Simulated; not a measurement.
# Phonon-limited resistivity of HfAgAu in the AlB2 type

How good a conductor is HfAgAu in the AlB2 type when only phonons scatter, and how much computing does the answer need?

Method: DFT PBE, scalar-relativistic, plane waves, PAW; PAW set soft_1.

The structure was built from a prototype and need not be the compound's stable phase.

### Step 1. The structure

It takes space group P-6m2 (No. 187, hexagonal). Conventional cell: a = 3.961 Å, b = 3.961 Å, c = 4.160 Å, α = 90.00°, β = 90.00°, γ = 120.00°. Nearest to Hf lie 6 Au at 3.09 Å and 6 Ag at 3.09 Å. Nearest to Ag lie 3 Au at 2.29 Å and 6 Hf at 3.09 Å. Au has 3 Ag at 2.29 Å and 6 Hf at 3.09 Å nearest. Farther neighbours are not listed.

### Step 2. Rough relaxation

Large forces or a large pressure at the start call for a first relaxation with loose thresholds.

input.yaml reads:

```yaml
crystal:
  lattice:
    - [3.96146, 0.0, 0.0]
    - [-1.98073, 3.43072, 0.0]
    - [0.0, 0.0, 4.15953]
  atoms:
    - { symbol: Hf, position: [0.0, 0.0, 0.0] }
    - { symbol: Ag, position: [0.33333333, 0.66666667, 0.5] }
    - { symbol: Au, position: [0.66666667, 0.33333333, 0.5] }
kpoints:
  mp_grid: { grid: [6, 6, 6] }
hamiltonian:
  xc: pbe
  pseudopotentials: { kind: paw, paw: { folder: soft_1 } }
scf:
  occupations: { method: gaussian, width: 0.1 }
output:
  forces: true
  stress: true
  eigenvalues: true
relax:
  adjacent_minimum: "off"
  f_tol: 0.05
  max_steps: 80
  cell: { stress_tol: 0.5 }
```

Started as:

```sh
$ dft run input.yaml --threads 4 --pin off --max-ram 12288MiB --backend cpu --events-out ev --progress --plain --runs-dir out
```

Numbers of over 12 decimals in the logs are rounded to 6 here.

The program printed:

```text
The last accepted step is kept in <dir> (removed where the run ends without a failure and the disk answers)
Engine: dft, aarch64-unknown-linux-gnu
Pseudopotentials: kind: paw
Pseudopotential: Hf, paw, valence charge 26, recommended cutoff 420 eV (normal), soft_1/Hf.paw
Pseudopotential: Ag, paw, valence charge 19, recommended cutoff 420 eV (normal), soft_1/Ag.paw
Pseudopotential: Au, paw, valence charge 19, recommended cutoff 420 eV (normal), soft_1/Au.paw
Functional definition: PBE
  parameter kappa = 0.804
  parameter beta = 0.066725
  exchange = pbe_x(kappa = kappa, mu = beta*pi^2/3)
  correlation = pbe_c(beta = beta)
Crystal: 3 atoms, lattice volume = 56.531 Å³
Basis set: ecut = 420 eV, 1105 PW (Γ), exchange–correlation on 54×54×60 points (8 copies of the dense FFT grid, shifted against one another)
Bands: 39, of which v1, the nominal top of the filled ones, is band 32 counted from 1 (31 counted from 0)
Symmetry: 12 space group operations
Space group: P-6m2 (ITA 187), of the structure as read, at distance tolerance 3.8e-5 Å
k-points: 28 of 216 (time reversal used)
Non-local potential: Hf, projectors of the file, l = 0: 3, l = 1: 2, l = 2: 2, l = 3: 3
Non-local potential: Ag, projectors of the file, l = 0: 3, l = 1: 2, l = 2: 2, l = 3: 1
Non-local potential: Au, projectors of the file, l = 0: 3, l = 1: 2, l = 2: 2, l = 3: 1
PAW form: soft (Blöchl's): semilocal exchange-correlation on the pseudo side does not see the compensation charge
PAW one-centre angular grid: Hf, 590 points (default); XC on 64 Gauss nodes
PAW one-centre angular grid: Ag, 590 points (default); XC on 64 Gauss nodes
PAW one-centre angular grid: Au, 590 points (default); XC on 64 Gauss nodes
Initial density: superposition of atomic densities (chi_scale 0.1, normalization cell, long waves kept (reshape's long-wave potential 0.00 eV rms))
Initial wavefunctions: pseudopotential atomic-orbital guess
Functional: x = pbe(κ = 0.804, μ = 0.219515), c = pbe(β = 0.066725)
SCF iter   1: F=—  HF=-36479.679306 eV  |F-HF|=—  |Δ(HF+E_count)|=         —  Δρ=4.19e-1  dr2=2.30e2  ethr=3.10e-3  ⟨swp⟩=5.1  Hψ=3500  notcnv=0
preconditioner: auto → Kerker (q_TF=auto, 2.785 Å⁻¹)  [metal: Δε(μ)=0.047 eV  Ē_g=12.171 eV  σ=0.100 eV  W_gap=0.25  n_scr=20 (ndim 8)  ℏωp=31.2 eV  f_vac=0.000  D(μ)=5.24/eV (n_scr^D=70)]
SCF iter   2: F=—  HF=-36466.689296 eV  |F-HF|=—  |Δ(HF+E_count)|=    1.30e1  Δρ=2.01e-1  dr2=5.43e1  ethr=3.10e-3  ⟨swp⟩=3.0  Hψ=2369  notcnv=0  defer=44
SCF iter   3: F=—  HF=-36462.300545 eV  |F-HF|=—  |Δ(HF+E_count)|=    4.39e0  Δρ=6.72e-2  dr2=6.43e0  ethr=3.10e-3  ⟨swp⟩=3.0  Hψ=2300  notcnv=0  defer=45
SCF iter   4: F=—  HF=-36461.335000 eV  |F-HF|=—  |Δ(HF+E_count)|=   9.66e-1  Δρ=4.37e-2  dr2=2.60e0  ethr=3.10e-3  ⟨swp⟩=2.3  Hψ=2094  notcnv=0  defer=46
SCF iter   5: F=—  HF=-36460.947136 eV  |F-HF|=—  |Δ(HF+E_count)|=   3.88e-1  Δρ=1.93e-2  dr2=5.41e-1  ethr=3.10e-3  ⟨swp⟩=2.1  Hψ=1242  notcnv=0  defer=46
SCF iter   6: F=—  HF=-36460.847043 eV  |F-HF|=—  |Δ(HF+E_count)|=   1.00e-1  Δρ=8.08e-3  dr2=8.89e-2  ethr=8.46e-4  ⟨swp⟩=2.0  Hψ=1435  notcnv=0  defer=47
SCF iter   7: F=—  HF=-36460.830618 eV  |F-HF|=—  |Δ(HF+E_count)|=   1.64e-2  Δρ=2.61e-3  dr2=8.21e-3  ethr=1.39e-4  ⟨swp⟩=2.0  Hψ=1227  notcnv=0  defer=47
SCF iter   8: F=—  HF=-36460.829745 eV  |F-HF|=—  |Δ(HF+E_count)|=   8.72e-4  Δρ=1.67e-3  dr2=3.48e-3  ethr=1.28e-5  ⟨swp⟩=1.1  Hψ=1047  notcnv=0  defer=47
SCF iter   9: F=—  HF=-36460.828984 eV  |F-HF|=—  |Δ(HF+E_count)|=   7.61e-4  Δρ=5.64e-4  dr2=3.69e-4  ethr=5.44e-6  ⟨swp⟩=1.9  Hψ=1118  notcnv=0  defer=47
SCF iter  10: F=—  HF=-36460.828896 eV  |F-HF|=—  |Δ(HF+E_count)|=   8.82e-5  Δρ=5.99e-5  dr2=2.32e-6  ethr=5.77e-7  ⟨swp⟩=2.1  Hψ=1678  notcnv=0  defer=47
SCF iter  11: F=—  HF=-36460.828914 eV  |F-HF|=—  |Δ(HF+E_count)|=   1.79e-5  Δρ=1.56e-5  dr2=1.92e-7  ethr=3.62e-9  ⟨swp⟩=2.1  Hψ=1904  notcnv=0  defer=47
SCF iter  12: F=-36460.828914 eV  HF=-36460.828914 eV  |F-HF|=3.78e-9  |Δ(HF+E_count)|=   6.98e-9  Δρ=4.48e-6  dr2=1.41e-8  ethr=1.56e-10  ⟨swp⟩=10.7  Hψ=5134  notcnv=0
SCF 1 converged in 12 iterations: F = -36460.828914 eV  dr2 = 1.41e-8
  greatest PAW one-centre occupation: 1.002 electrons in one spin orbital (limit 2), on the Ag atom at site 1 (counted from 0), in its partial waves of l = 0
relax step   1: F+E_penalty+E_count = -36460.82891399 eV  Δ(F+E_penalty+E_count) = +0.000e0 eV  max|allowed force component| = 1.542e-16 eV/Å  Δτ_max = 0.0000 Å  P = +35.607 GPa  Ω = 56.531 Å³  (12 SCF iters, dr2 threshold 1.00e-7 eV, accepted)
Crystal: 3 atoms, lattice volume = 61.348 Å³
Basis set: ecut = 420 eV, 1183 PW (Γ), exchange–correlation on 54×54×60 points (8 copies of the dense FFT grid, shifted against one another)
Initial density: handed on by an earlier stage of this run
Initial wavefunctions: those handed on with the density
iter 1 solved again at ethr=7.33e-4 eV; its pass at ethr=3.10e-3 eV (dr2=4.69e-1 eV) is discarded
SCF iter   1: F=—  HF=-36462.440054 eV  |F-HF|=—  |Δ(HF+E_count)|=         —  Δρ=1.68e-2  dr2=4.70e-1  ethr=7.33e-4  ⟨swp⟩=1.5  Hψ=6175  notcnv=0
preconditioner: auto → Kerker (q_TF=auto, 2.748 Å⁻¹)  [metal: Δε(μ)=0.037 eV  Ē_g=14.164 eV  σ=0.100 eV  W_gap=0.20  n_scr=20 (ndim 8)  ℏωp=32.2 eV  f_vac=0.000  D(μ)=1.60/eV (n_scr^D=8)]
SCF iter   2: F=—  HF=-36462.355287 eV  |F-HF|=—  |Δ(HF+E_count)|=   8.48e-2  Δρ=7.89e-3  dr2=1.04e-1  ethr=7.33e-4  ⟨swp⟩=2.2  Hψ=1319  notcnv=0
SCF iter   3: F=—  HF=-36462.335558 eV  |F-HF|=—  |Δ(HF+E_count)|=   1.97e-2  Δρ=3.17e-3  dr2=9.44e-3  ethr=1.63e-4  ⟨swp⟩=2.0  Hψ=1724  notcnv=0  defer=1
SCF iter   4: F=—  HF=-36462.330001 eV  |F-HF|=—  |Δ(HF+E_count)|=   5.56e-3  Δρ=1.97e-3  dr2=2.56e-3  ethr=1.47e-5  ⟨swp⟩=2.4  Hψ=2020  notcnv=0  defer=1
SCF iter   5: F=—  HF=-36462.329736 eV  |F-HF|=—  |Δ(HF+E_count)|=   2.66e-4  Δρ=6.33e-4  dr2=6.15e-4  ethr=4.01e-6  ⟨swp⟩=2.0  Hψ=1881  notcnv=0  defer=1
SCF iter   6: F=—  HF=-36462.329545 eV  |F-HF|=—  |Δ(HF+E_count)|=   1.91e-4  Δρ=3.32e-4  dr2=9.65e-5  ethr=9.61e-7  ⟨swp⟩=2.5  Hψ=1842  notcnv=0  defer=1
SCF iter   7: F=—  HF=-36462.329542 eV  |F-HF|=—  |Δ(HF+E_count)|=   2.92e-6  Δρ=1.28e-4  dr2=1.71e-5  ethr=1.51e-7  ⟨swp⟩=2.0  Hψ=1841  notcnv=0  defer=1
SCF iter   8: F=—  HF=-36462.329541 eV  |F-HF|=—  |Δ(HF+E_count)|=   1.18e-6  Δρ=7.40e-5  dr2=5.27e-6  ethr=2.68e-8  ⟨swp⟩=2.0  Hψ=1909  notcnv=0  defer=1
SCF iter   9: F=—  HF=-36462.329540 eV  |F-HF|=—  |Δ(HF+E_count)|=   1.14e-6  Δρ=4.66e-5  dr2=2.20e-6  ethr=8.23e-9  ⟨swp⟩=2.0  Hψ=1833  notcnv=0  defer=1
[...]
SCF iter   5: F=—  HF=-36463.103871 eV  |F-HF|=—  |Δ(HF+E_count)|=   7.82e-5  Δρ=1.96e-4  dr2=3.62e-5  ethr=2.86e-7  ⟨swp⟩=3.0  Hψ=2047  notcnv=0
SCF iter   6: F=—  HF=-36463.103865 eV  |F-HF|=—  |Δ(HF+E_count)|=   6.27e-6  Δρ=1.11e-4  dr2=6.72e-6  ethr=5.66e-8  ⟨swp⟩=2.0  Hψ=1944  notcnv=0
SCF iter   7: F=—  HF=-36463.103862 eV  |F-HF|=—  |Δ(HF+E_count)|=   2.41e-6  Δρ=3.60e-5  dr2=5.54e-7  ethr=1.05e-8  ⟨swp⟩=3.5  Hψ=2758  notcnv=0
SCF iter   8: F=-36463.103862 eV  HF=-36463.103862 eV  |F-HF|=2.03e-8  |Δ(HF+E_count)|=   1.68e-7  Δρ=9.33e-6  dr2=6.14e-8  ethr=4.69e-10  ⟨swp⟩=7.1  Hψ=5533  notcnv=0
SCF 3 converged in 8 iterations: F = -36463.103862 eV  dr2 = 6.14e-8
relax step   3: F+E_penalty+E_count = -36463.10386228 eV  Δ(F+E_penalty+E_count) = -7.743e-1 eV  max|allowed force component| = 7.401e-17 eV/Å  Δτ_max = 0.0000 Å  P = +5.281 GPa  Ω = 61.894 Å³  energy of the carried Pulay correction = -2.924e-3 eV  (8 SCF iters, dr2 threshold 3.00e-7 eV, accepted)
[... from here on, the SCF cycles and remarks between the steps are left out ...]
relax step   4: F+E_penalty+E_count = -36463.65040160 eV  Δ(F+E_penalty+E_count) = -5.465e-1 eV  max|allowed force component| = 1.187e-16 eV/Å  Δτ_max = 0.0000 Å  P = +1.811 GPa  Ω = 61.298 Å³  energy of the carried Pulay correction = -2.746e-3 eV  (9 SCF iters, dr2 threshold 3.00e-7 eV, accepted)
relax step   5: F+E_penalty+E_count = -36464.05982330 eV  Δ(F+E_penalty+E_count) = -4.094e-1 eV  max|allowed force component| = 9.560e-17 eV/Å  Δτ_max = 0.0000 Å  P = +0.486 GPa  Ω = 59.957 Å³  energy of the carried Pulay correction = -2.182e-3 eV  (10 SCF iters, dr2 threshold 3.00e-7 eV, accepted)
relax step   6: F+E_penalty+E_count = -36464.38070373 eV  Δ(F+E_penalty+E_count) = -3.209e-1 eV  max|allowed force component| = 6.785e-17 eV/Å  Δτ_max = 0.0000 Å  P = +0.855 GPa  Ω = 58.157 Å³  energy of the carried Pulay correction = -1.363e-3 eV  (10 SCF iters, dr2 threshold 3.00e-7 eV, accepted)
relax step   7: F+E_penalty+E_count = -36464.60357313 eV  Δ(F+E_penalty+E_count) = -2.229e-1 eV  max|allowed force component| = 6.337e-17 eV/Å  Δτ_max = 0.0000 Å  P = +1.116 GPa  Ω = 56.351 Å³  energy of the carried Pulay correction = -5.124e-4 eV  (10 SCF iters, dr2 threshold 3.00e-7 eV, accepted)
relax step   8: F+E_penalty+E_count = -36464.67445163 eV  Δ(F+E_penalty+E_count) = -7.088e-2 eV  max|allowed force component| = 6.014e-17 eV/Å  Δτ_max = 0.0000 Å  P = +2.569 GPa  Ω = 54.601 Å³  energy of the carried Pulay correction = +3.366e-4 eV  (10 SCF iters, dr2 threshold 3.00e-7 eV, accepted)
relax step   9: F+E_penalty+E_count = -36464.68498376 eV  Δ(F+E_penalty+E_count) = -1.053e-2 eV  max|allowed force component| = 5.705e-17 eV/Å  Δτ_max = 0.0000 Å  P = -1.297 GPa  Ω = 56.247 Å³  energy of the carried Pulay correction = -5.307e-4 eV  (10 SCF iters, dr2 threshold 3.00e-7 eV, accepted)
relax step  10: F+E_penalty+E_count = -36464.68858748 eV  Δ(F+E_penalty+E_count) = -3.604e-3 eV  max|allowed force component| = 4.626e-17 eV/Å  Δτ_max = 0.0000 Å  P = -0.029 GPa  Ω = 55.694 Å³  energy of the carried Pulay correction = -2.402e-4 eV  (7 SCF iters, dr2 threshold 3.00e-7 eV, accepted)
relax step  11: F+E_penalty+E_count = -36464.73418370 eV  Δ(F+E_penalty+E_count) = -4.560e-2 eV  max|allowed force component| = 6.014e-17 eV/Å  Δτ_max = 0.0000 Å  P = +1.421 GPa  Ω = 55.694 Å³  stress off target by 2.20e0 GPa  SCF on the basis re-selected at this cell (its energy is not comparable with the rows above)  (8 SCF iters)
relax step  12: F+E_penalty+E_count = -36464.73936167 eV  Δ(F+E_penalty+E_count) = -5.178e-3 eV  max|allowed force component| = 4.395e-17 eV/Å  Δτ_max = 0.0000 Å  P = +0.137 GPa  Ω = 56.170 Å³  energy of the carried Pulay correction = -2.341e-4 eV  (7 SCF iters, dr2 threshold 3.00e-7 eV, accepted)
iter 1 solved again at ethr=5.54e-9 eV; its pass at ethr=3.10e-3 eV (dr2=3.54e-6 eV) is discarded
SCF iter   1: F=—  HF=-36464.739550 eV  |F-HF|=—  |Δ(HF+E_count)|=         —  Δρ=9.67e-5  dr2=1.68e-7  ethr=5.54e-9  ⟨swp⟩=4.1  Hψ=7335  notcnv=0
preconditioner: auto → Kerker (q_TF=auto, 2.788 Å⁻¹)  [metal: Δε(μ)=0.022 eV  Ē_g=14.409 eV  σ=0.100 eV  W_gap=0.12  n_scr=26 (ndim 8)  ℏωp=33.6 eV  f_vac=0.000  D(μ)=2.14/eV (n_scr^D=8)]
SCF iter   2: F=—  HF=-36464.739562 eV  |F-HF|=—  |Δ(HF+E_count)|=   1.18e-5  Δρ=4.94e-5  dr2=5.53e-8  ethr=2.63e-10  ⟨swp⟩=2.3  Hψ=1876  notcnv=0
SCF iter   3: F=—  HF=-36464.739566 eV  |F-HF|=—  |Δ(HF+E_count)|=   3.72e-6  Δρ=1.66e-5  dr2=1.19e-8  ethr=8.64e-11  ⟨swp⟩=2.0  Hψ=1892  notcnv=0
SCF iter   4: F=-36464.739566 eV  HF=-36464.739566 eV  |F-HF|=1.46e-10  |Δ(HF+E_count)|=   4.51e-7  Δρ=1.52e-6  dr2=1.02e-9  ethr=4.69e-12  ⟨swp⟩=4.2  Hψ=4751  notcnv=0
SCF 13 converged in 4 iterations: F = -36464.739566 eV  dr2 = 1.02e-9
relax step  13: F+E_penalty+E_count = -36464.73956626 eV  Δ(F+E_penalty+E_count) = -2.046e-4 eV  max|allowed force component| = 3.932e-17 eV/Å  Δτ_max = 0.0000 Å  P = +0.136 GPa  Ω = 56.170 Å³  stress off target by 2.39e-1 GPa  SCF on the basis re-selected at this cell (its energy is not comparable with the rows above)  (4 SCF iters)
basis re-selected at this cell: Δ(F+E_penalty+E_count) = -2.046e-4 eV, ΔP = -0.002 GPa vs the last step (what re-selecting the basis moved, of the pressure what is left beyond the Pulay correction that the steps carried, after the strain that the cell walked since its last selection, with what the two solves' SCF thresholds leave and, on support functions, any second-order correction that the steps lacked; it is no m [...]
SCF converged after 4 iterations
Free energy (F): -36464.739566 eV
Harris-Foulkes:  -36464.739566 eV  (|F-HF|=1.46e-10)
Internal energy: -36464.728872 eV  (E = F + TS)
E sigma→0 (E₀):  -36464.734219 eV
Entropy (-TS):   -0.010694 eV (-3.565 meV/atom)
Fermi energy:    18.841226 eV
--- Per-component energies (eV) ---
  E_band       = -464.145564
  E_kinetic    = 1449.310248
  E_local      = -10104.215219  (includes V_loc(G=0)·N_el)
  E_nonlocal   = 184.396753
  E_hartree    = 4836.018344
  E_xc         = -641.572153
  E_vxc        = -718.652025  (∫ρ·V_xc dr)
  E_paw        = -21379.306992  (= ΣΔE_a)
  E_vpaw       = -947.025419  (= ΣTr[D̂ρ^β])
  E_aug_tail   = 0.002083  (compensation charges beyond the density's cutoff)
  E_ewald      = -10809.361935
  E_smearing   = -0.010694  (= −TS)
  E_closure    = 0.000000  (closes the sum)
  Σ components = -36464.739566   (vs F -36464.739566, Δ=0.00e0)
--- Forces (eV/Å), atoms counted from 1 ---
  atom   1  Hf     0.00000000    -0.00000000     0.00000000
  atom   2  Ag    -0.00000000     0.00000000     0.00000000
  atom   3  Au    -0.00000000     0.00000000     0.00000000
  max |Σ_I F_I| component: 3.47e-17 eV/Å
--- Stress (GPa, compression-positive) ---
        0.238931       0.000000       0.000000
        0.000000       0.238931       0.000000
        0.000000       0.000000      -0.071351
  P = ⅓ Tr σ = 0.1355 GPa (1.355 kbar)
--- Band table (eV; the first three rows and the last of 28) ---
  k-point 0: bands = [... 28 lower, 15.4650, 15.4650, 17.7230, 17.9465, 17.9465, 22.4986, 23.1869, 23.1869, ... 3 higher]
  k-point 1: bands = [... 28 lower, 15.1580, 15.1580, 18.7489, 18.8589, 18.8589, 21.7592, 21.7592, 22.6216, ... 3 higher]
  k-point 2: bands = [... 28 lower, 14.6936, 15.5633, 19.9691, 20.3958, 20.3958, 20.7222, 20.7222, 23.1849, ... 3 higher]
  k-point 27: bands = [... 28 lower, 16.0138, 17.4274, 17.8865, 18.8371, 19.0254, 20.0675, 22.0197, 23.2816, ... 3 higher]
--- Relaxed structure (11 steps of the walk, 11 accepted, 2 SCFs on fresh bases) ---
  F+E_penalty+E_count = -36464.73956626 eV   max|allowed force component| = 3.932e-17 eV/Å   (the final SCF, on the basis selected at the relaxed cell)
  cell:  # Å, volume = 56.1695 Å³
    - [4.698325, 0, 0.0]
    - [-2.349163, 4.068869, 0.0]
    - [0.0, 0.0, 2.938218]
  atoms:
    - { symbol: Hf, position: [0, 0, 0.0] }
    - { symbol: Ag, position: [0.333333, 0.666667, 0.500000] }
    - { symbol: Au, position: [0.666667, 0.333333, 0.500000] }
```

It took 25 s on 4 threads of Arm Neoverse V2, shared host; peak memory 0.4 GiB; 93 s of CPU time.

The steps of the relaxation:

```tsv
step	energy less that of the first step (eV)	largest force component (eV/Å)	pressure (GPa)	volume (Å³)
1	0.0000	0.0000	35.61	56.53
2	-1.5006	0.0000	12.43	61.35
3	-2.2749	0.0000	5.28	61.89
4	-2.8215	0.0000	1.81	61.30
5	-3.2309	0.0000	0.49	59.96
6	-3.5518	0.0000	0.86	58.16
7	-3.7747	0.0000	1.12	56.35
8	-3.8455	0.0000	2.57	54.60
9	-3.8561	0.0000	-1.30	56.25
10	-3.8597	0.0000	-0.03	55.69
11*	-3.9053	0.0000	1.42	55.69
12	-3.9104	0.0000	0.14	56.17
13*	-3.9107	0.0000	0.14	56.17
```

Relaxation steps marked * repeat the geometry before them on a plane-wave basis chosen anew for their cell, so energy and pressure can jump there.

Forces are held to the 12 operations that the run works with; a distortion that breaks them can't arise in this run.

```tsv
cell as run	before	after	change
a (Å)	3.961	4.698	+18.6 %
b (Å)	3.961	4.698	+18.6 %
c (Å)	4.160	2.938	-29.4 %
volume (Å³/atom)	18.84	18.72	-0.6 %
```

Final coordinates:

```xyz
3
Lattice="4.6983 0.0000 0.0000 -2.3492 4.0689 0.0000 0.0000 0.0000 2.9382" Properties=species:S:1:pos:R:3 pbc="T T T"
Hf    0.0000    0.0000    0.0000
Ag    0.0000    2.7126    1.4691
Au    2.3492    1.3563    1.4691
```

Numbers from this step:

* pressure: 0.1355 GPa
* volume per atom: 18.72 Å³/atom
* metallic on mesh: yes
* gap on the k-mesh: 0 eV

The largest force is now zero by symmetry and the largest stress component 0.24 GPa.

### Step 3. Relaxing cell and atoms

The structure is brought to rest under this functional.

input.yaml, the sections that differ from step 2:

```yaml
crystal:
  lattice:
    - [4.6983253256, 0.0, 0.0]
    - [-2.3491626628, 4.0688690873, 0.0]
    - [0.0, 0.0, 2.9382183018]
  atoms:
    - { symbol: Hf, position: [0.0, 0.0, 0.0] }
    - { symbol: Ag, position: [0.3333333333, 0.6666666667, 0.5] }
    - { symbol: Au, position: [0.6666666667, 0.3333333333, 0.5] }
kpoints:
  mp_grid: { grid: [9, 9, 10] }
relax:
  adjacent_minimum: "off"
  f_tol: 0.005
  max_steps: 80
  cell: { stress_tol: 0.05 }
# hamiltonian, scf, output: as in step 2
```

The program printed:

```text
[the first part of the log is left out]
  E_vxc        = -718.825029  (∫ρ·V_xc dr)
  E_paw        = -21379.289905  (= ΣΔE_a)
  E_vpaw       = -947.019956  (= ΣTr[D̂ρ^β])
  E_aug_tail   = 0.002061  (compensation charges beyond the density's cutoff)
  E_ewald      = -10818.804906
  E_smearing   = -0.010502  (= −TS)
  E_closure    = 0.000000  (closes the sum)
  Σ components = -36464.787072   (vs F -36464.787072, Δ=0.00e0)
[...]
--- Stress (GPa, compression-positive) ---
       -0.001894      -0.000000      -0.000000
       -0.000000      -0.001894       0.000000
       -0.000000       0.000000      -0.000117
  P = ⅓ Tr σ = -0.0013 GPa (-0.013 kbar)
--- Band table (eV; the first three rows and the last of 72) ---
[...]
--- Relaxed structure (5 steps of the walk, 5 accepted, 1 SCFs on fresh bases) ---
[...]
cell:  # Å, volume = 56.0178 Å³
    - [4.724261, 0, 0.0]
    - [-2.362130, 4.091330, 0.0]
    - [0.0, 0.0, 2.898196]
  atoms:
    - { symbol: Hf, position: [0, 0, 0.0] }
    - { symbol: Ag, position: [0.333333, 0.666667, 0.5] }
    - { symbol: Au, position: [0.666667, 0.333333, 0.5] }
```

The job ended after 23 s (4 threads; peak memory 0.47 GiB).

Relaxation path:

```tsv
step	energy less that of the first step (eV)	largest force component (eV/Å)	pressure (GPa)	volume (Å³)
1	0.0000	0.0000	-0.04	56.17
2	-0.0049	0.0000	0.31	55.84
3	-0.0062	0.0000	-0.27	56.13
4	-0.0063	0.0000	0.19	55.94
5	-0.0064	0.0000	0.00	56.02
6	-0.0063	0.0000	0.00	56.02
```

The log counts 1 steps on a newly chosen plane-wave basis, not all of them marked here; energy and pressure can jump at such steps.

```tsv
conventional cell, symmetrised	before	after	change
a (Å)	4.698	4.724	+0.6 %
b (Å)	4.698	4.724	+0.6 %
c (Å)	2.938	2.898	-1.4 %
volume (Å³/atom)	18.72	18.67	-0.3 %
```

Final coordinates:

```xyz
3
Lattice="4.7243 0.0000 0.0000 -2.3621 4.0913 0.0000 0.0000 0.0000 2.8982" Properties=species:S:1:pos:R:3 pbc="T T T"
Hf    0.0000    0.0000    0.0000
Ag    0.0000    2.7276    1.4491
Au    2.3621    1.3638    1.4491
```

Numbers from this step:

```yaml
pressure: -0.001302 GPa
volume_per_atom: 18.67 Å³/atom
```

The largest force is now zero by symmetry and the largest stress component 0.0019 GPa.

[end of part 1 of 4]

[Logs are printed without paths, hosts, clocks, repeated set-up lines and the standing remarks that a program may print on its own settings, such as how far it seeks lower states.]

[Hosts, paths, dates, database ids (printed as entryN), source tags and the programs' standing remarks are cut or masked in the printed files.]
